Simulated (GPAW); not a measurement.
# Near-edge structure at the Zn K edge of ZnS (F-43m)

Aim: the dependence of the Zn K near-edge features of ZnS (F-43m) on volume.

Method: X-ray absorption from dipole matrix elements to empty bands, plane-wave PAW LDA, in GPAW 26.7.0.

The database entry behind the starting cell differs from later determinations by our own check (about 0.1 % short), so it need not match the best structure at ambient conditions.

## (1) Set-up

The structure is cubic, space group F-43m (No. 216). Conventional cell: a = 5.404 Å, b = 5.404 Å, c = 5.404 Å, α = 90.00°, β = 90.00°, γ = 90.00°. Zn has 4 S at 2.34 Å nearest. S has 4 Zn at 2.34 Å nearest. Farther neighbours and most contacts between anions are not listed.

Structure file:

```cif
data_structure
_symmetry_space_group_name_H-M 'F-43m'
_symmetry_Int_Tables_number 216
_cell_length_a 5.4040
_cell_length_b 5.4040
_cell_length_c 5.4040
_cell_angle_alpha 90.000
_cell_angle_beta 90.000
_cell_angle_gamma 90.000
_cell_volume 157.81
loop_
_atom_site_label
_atom_site_type_symbol
_atom_site_symmetry_multiplicity
_atom_site_Wyckoff_symbol
_atom_site_fract_x
_atom_site_fract_y
_atom_site_fract_z
_atom_site_occupancy
Zn1 Zn 4 c 0.25000 0.25000 0.25000 1
S1 S 4 a 0.00000 0.00000 0.00000 1
```

## (2) Ground state of the crystal

The ground state comes first: it tells whether the system has a gap, which decides how the excited electron is treated.

scf.py

```python
import numpy as np
from ase import Atoms
from ase.parallel import parprint, paropen
from gpaw import GPAW, PW, FermiDirac, Mixer, MixerDif, setup_paths
from gpaw.test import gen
setup_paths.insert(0, '.')
gen('Zn', name='nch1s', xcname='LDA', corehole=(1, 0, 0), write_xml=True)
from gpaw.mpi import world
world.barrier()

atoms = Atoms('ZnS',
    cell=[[0, 2.702, 2.702],
     [2.702, 0, 2.702],
     [2.702, 2.702, 0]],
    scaled_positions=[[0.75, 0.75, 0.75],
     [0, 0, 0]],
    pbc=True)
atoms.calc = calc = GPAW(legacy_gpaw=True, mode=PW(430, force_complex_dtype=True), xc='LDA', setups={0: 'nch1s'},
    kpts={'size': (8, 8, 8), 'gamma': True}, occupations=FermiDirac(0.05),
    charge=0, mixer=Mixer(0.1, 5, 50), maxiter=150,
    convergence={'density': 0.0001, 'eigenstates': 1e-6}, txt='scf.txt')
energy = atoms.get_potential_energy() + calc.get_reference_energy()
ef = calc.get_fermi_level()
out = dict(energy=energy, fermi=ef, forces=atoms.get_forces().tolist())
parprint(f'all-electron energy {energy:.4f} eV, Fermi level {ef:.4f} eV')
ev = np.array([[calc.get_eigenvalues(k, s) for k in range(len(calc.get_ibz_k_points()))] for s in range(calc.get_number_of_spins())])
out['homo'], out['lumo'], out['counts'] = ev[ev < ef].max(), ev[ev > ef].min(), sorted(set((ev < ef).sum((0, 2)).tolist()))
out['filled'] = (ev[:, 0] < ef).sum(1).tolist()
import json
with paropen('out.json', 'w') as f:
    json.dump(out, f)
```

On the command line:

```sh
$ OMP_NUM_THREADS=1 mpirun -n 4 gpaw python scf.py
```

Numbers of over 12 decimals in the logs are rounded to 6 here.

What it wrote:

```text
Input parameters:
  convergence: {density: 0.0001,
                eigenstates: 1e-06}
  kpts: {gamma: True,
         size: (8, 8, 8)}
  maxiter: 150
  mixer: {backend: pulay,
          beta: 0.1,
          method: separate,
          nmaxold: 5,
          weight: 50}
  mode: {ecut: 430.0,
         force_complex_dtype: True,
         name: pw}
  occupations: {fixmagmom: False,
                name: fermi-dirac,
                width: 0.05}
  setups: {0: nch1s}

Initialize ...

[... PAW data sets ...]

Reference energy: -59612.485647  # eV

Spin-paired calculation

[... convergence settings ...]
Symmetries present (total): 24
  [... symmetry matrices ...]

512 k-points: 8 x 8 x 8 Monkhorst-Pack grid + [1/16,1/16,1/16]
29 k-points in the irreducible part of the Brillouin zone
       k-points in crystal coordinates                weights
   0:     0.00000000    0.00000000    0.00000000          1/512
   1:     0.12500000    0.12500000    0.00000000          6/512
   2:     0.12500000    0.12500000    0.12500000          8/512
   3:     0.25000000    0.12500000    0.12500000         12/512
   4:     0.25000000    0.25000000    0.00000000          6/512
   5:     0.25000000    0.25000000    0.12500000         24/512
   6:     0.25000000    0.25000000    0.25000000          8/512
   7:     0.37500000    0.25000000   -0.37500000         24/512
   8:     0.37500000    0.25000000    0.12500000         24/512
   9:     0.37500000    0.25000000    0.25000000         24/512
          ...
  28:     0.50000000    0.50000000    0.50000000          4/512

Wave functions: Plane wave expansion
  Cutoff energy: 430.000 eV
  Number of coefficients (min, max): 786, 821
  Pulay-stress correction: 0.000000 eV/Ang^3 (de/decut=0.000000)
  Using FFTW library
  Wavefunction extrapolation:
    Improved wavefunction reuse through dual PAW basis

Occupation numbers: Fermi-Dirac:
  width: 0.0500  # eV

Eigensolver
   Davidson(niter=2)

Densities:
  Coarse grid: 20*20*20 grid
  Fine grid: 40*40*40 grid
  Total Charge: 0.000000

Density mixing:
  Method: separate
  Backend: pulay
  Linear mixing parameter: 0.1
  old densities: 5
  Width of damping distribution: 1.1
  Damping of long wavelength oscillations: 50

[... Hamiltonian set-up ...]
Number of atoms: 2
Number of atomic orbitals: 13
Number of bands in calculation: 13
Number of valence electrons: 18
Bands to converge: occupied

... initialized

Initializing position-dependent things.

Density initialized from atomic densities
Creating initial wave functions:
  13 bands from LCAO basis set

                    Zn

       S

Atomic positions and initial magnetic moments

Positions:
   0 Zn     4.053000    4.053000    4.053000    ( 0.0000,  0.0000,  0.0000)
   1 S      0.000000    0.000000    0.000000    ( 0.0000,  0.0000,  0.0000)

Unit cell:
           periodic     x           y           z      points  spacing
  1. axis:    yes    0.000000    2.702000    2.702000    20     0.1560
  2. axis:    yes    2.702000    0.000000    2.702000    20     0.1560
  3. axis:    yes    2.702000    2.702000    0.000000    20     0.1560

  Lengths:   3.821205   3.821205   3.821205
  Angles:   60.000000  60.000000  60.000000

Effective grid spacing dv^(1/3) = 0.1702

iter:   1    -8.486323
iter:   2    -8.442913   -0.41  -1.20
iter:   3    -8.256387   -1.28  -1.28
iter:   4    -8.264504   -2.08  -1.58
iter:   5    -8.326918   -1.42  -1.65
iter:   6    -8.266364   -2.49  -2.03
iter:   7    -8.246570   -2.34  -2.38
iter:   8    -8.245797   -3.24  -2.87
iter:   9    -8.245712c  -4.05  -3.08
iter:  10    -8.245429c  -4.09  -3.24
iter:  11    -8.245413c  -4.82  -3.70
iter:  12    -8.245414c  -5.62  -3.92
iter:  13    -8.245412c  -5.45  -4.19c
iter:  14    -8.245411c  -6.84c -4.61c

Converged after 14 iterations.

Dipole moment: (2.654156, 2.654156, 2.654156) |e|*Ang

Energy contributions relative to reference atoms: (reference = -59612.485647)

Kinetic:         +7.784856
Potential:       -6.559110
External:        +0.000000
XC:              -9.466898
Entropy (-ST):   -0.000000
Local:           -0.004260
SIC:             +0.000000
--------------------------
Free energy:     -8.245411
Extrapolated:    -8.245411

Showing only first 2 kpts
 Kpt  Band  Eigenvalues  Occupancy
  0     7      3.47283    2.00000
  0     8      3.47283    2.00000
  0     9      5.33317    0.00000
  0    10      9.69115    0.00000

  1     7      3.05532    2.00000
  1     8      3.05532    2.00000
  1     9      6.56852    0.00000
  1    10      8.96023    0.00000

Fermi level: 4.42899

Gap: 1.860 eV
Transition (v -> c):
  (s=0, k=0, n=8, [0.00, 0.00, 0.00]) -> (s=0, k=0, n=9, [0.00, 0.00, 0.00])
No difference between direct/indirect transitions

Forces in eV/Ang:
  0 Zn    0.00000    0.00000    0.00000
  1 S     0.00000    0.00000    0.00000
Scalar-relativistic atomic LDA calculation for Zn (Zinc, Z=30)
Core hole in 1s state (1s occupation: 2.0)
600 radial gridpoints.
|------------------------------------------------|
|------------------------------------------------|
[... the atom generator's iteration count ...]

Energy contributions:
-------------------------
Kinetic:    +1820.136505
XC:           -68.759408
Potential:  -3544.299429
-------------------------
Total:      -1792.922333

state      eigenvalue         ekin         rmax
-----------------------------------------------
1s^2.0 :  -349.206168   449.580746        0.033
2s^2.0 :   -42.473795    85.129008        0.190
2p^6.0 :   -36.877768    83.147768        0.152
3s^2.0 :    -4.724967    18.930386        0.589
3p^6.0 :    -3.060180    16.736648        0.592
3d^10.0:    -0.383140    11.061255        0.564
4s^2.0 :    -0.228494     1.468588        2.078
4p^0.0 :    -0.045217     0.573191        3.031
-----------------------------------------------
(units: Bohr and Hartree)

Generating PAW setup
Kinetic energy of the core from tauc = 1724.019189
Cutoffs:
rc(s)=2.430
rc(p)=2.400
rc(d)=2.230
rc(vbar)=2.260
rc(comp)=2.200
rc(nct)=2.430

Kinetic energy of the core states: 1706.586777
Charge: 0.0
Core electrons: 18.0
Valence electrons: 12.0
Pseudo-core charge: 0.107007
Shape function alpha=2.066
Pseudo-electron charge 3.914685
state    eigenvalue         norm
--------------------------------
4s(2) :    -0.228494     1.130383
*s    :     0.771506
4p(0) :    -0.045217     1.008310
*p    :     0.954783
3d(10):    -0.383140     0.154691
*d    :     0.616860
--------------------------------

Diagonalizing with gridspacing h=0.050

state   all-electron     PAW
-------------------------------
4s:      -0.228494    -0.228671
4p:      -0.045217    -0.045275
3d:      -0.383140    -0.383726
*f:                    0.072913
-------------------------------
all-electron energy -59620.7311 eV, Fermi level 4.4290 eV
```

Wall time 5.5 s (4 MPI ranks of Intel Xeon Platinum 8488C (Sapphire Rapids), shared host); peak memory 0.17 GiB; 21 s of CPU time.

The mesh shows a gap of 1.86 eV, so the hole is first treated in a charged cell, without the excited electron.

## (3) Reference energy of the supercell

The photon energy needs a difference of total energies, so the cell and mesh of the coming hole run are first run without a hole.

scf.py, as its differences from that of step 2:

```diff
@@ -10,11 +10,17 @@
 
-atoms = Atoms('ZnS',
-    cell=[[0, 2.702, 2.702],
-     [2.702, 0, 2.702],
-     [2.702, 2.702, 0]],
-    scaled_positions=[[0.75, 0.75, 0.75],
-     [0, 0, 0]],
+atoms = Atoms('Zn4S4',
+    cell=[[0, -5.404, 0],
+     [-5.404, 0, 0],
+     [0, 0, -5.404]],
+    scaled_positions=[[0.25, 0.25, 0.25],
+     [0.75, 0.25, 0.75],
+     [0.25, 0.75, 0.75],
+     [0.75, 0.75, 0.25],
+     [0, 0, 0],
+     [0.5, 0, 0.5],
+     [0, 0.5, 0.5],
+     [0.5, 0.5, 0]],
     pbc=True)
 atoms.calc = calc = GPAW(legacy_gpaw=True, mode=PW(430, force_complex_dtype=True), xc='LDA', setups={0: 'nch1s'},
-    kpts={'size': (8, 8, 8), 'gamma': True}, occupations=FermiDirac(0.05),
+    kpts={'size': (3, 3, 3), 'gamma': True}, occupations=FermiDirac(0.02),
     charge=0, mixer=Mixer(0.1, 5, 50), maxiter=150,
```

What it wrote:

```text
Input parameters:
  convergence: {density: 0.0001,
                eigenstates: 1e-06}
  kpts: {gamma: True,
         size: (3, 3, 3)}
  maxiter: 150
  mixer: {backend: pulay,
          beta: 0.1,
          method: separate,
          nmaxold: 5,
          weight: 50}
  mode: {ecut: 430.0,
         force_complex_dtype: True,
         name: pw}
  occupations: {fixmagmom: False,
                name: fermi-dirac,
[...]
*s    :     0.771506
4p(0) :    -0.045217     1.008310
*p    :     0.954783
3d(10):    -0.383140     0.154691
*d    :     0.616860
--------------------------------

Diagonalizing with gridspacing h=0.050

state   all-electron     PAW
-------------------------------
4s:      -0.228494    -0.228671
4p:      -0.045217    -0.045275
3d:      -0.383140    -0.383726
*f:                    0.072913
-------------------------------
all-electron energy -238482.9075 eV, Fermi level 4.0873 eV
[key lines of the parts left out:]
Converged after 16 iterations.
Dipole moment: (-0.000003, -0.000003, -0.000003) |e|*Ang
Free energy:    -32.964875
Fermi level: 4.08728
```

Wall time 9.3 s (4 MPI ranks); peak memory 0.2 GiB.

Reference energy: -238482.908 eV with the cores included.

(Continued in part 2 of 3.)

[Banner, clock and machine lines of the logs are left out without a mark of their own.]

[Logs are printed without paths, hosts, clocks, repeated set-up lines and the standing remarks that a program may print on its own settings, such as how far it seeks lower states.]

[Hosts, paths, dates, database ids (printed as entryN), source tags and the programs' standing remarks are cut or masked in the printed files.]

[Lists of maxima count a maximum above −3 eV only where it reaches 4 % of the highest in the window and stands out from its surroundings by 2 % of it (1.5 % where it reaches 55 %); shoulders and weaker maxima are passed over, and of the rest the first, up to two pre-edge ones and the few strongest are named.]
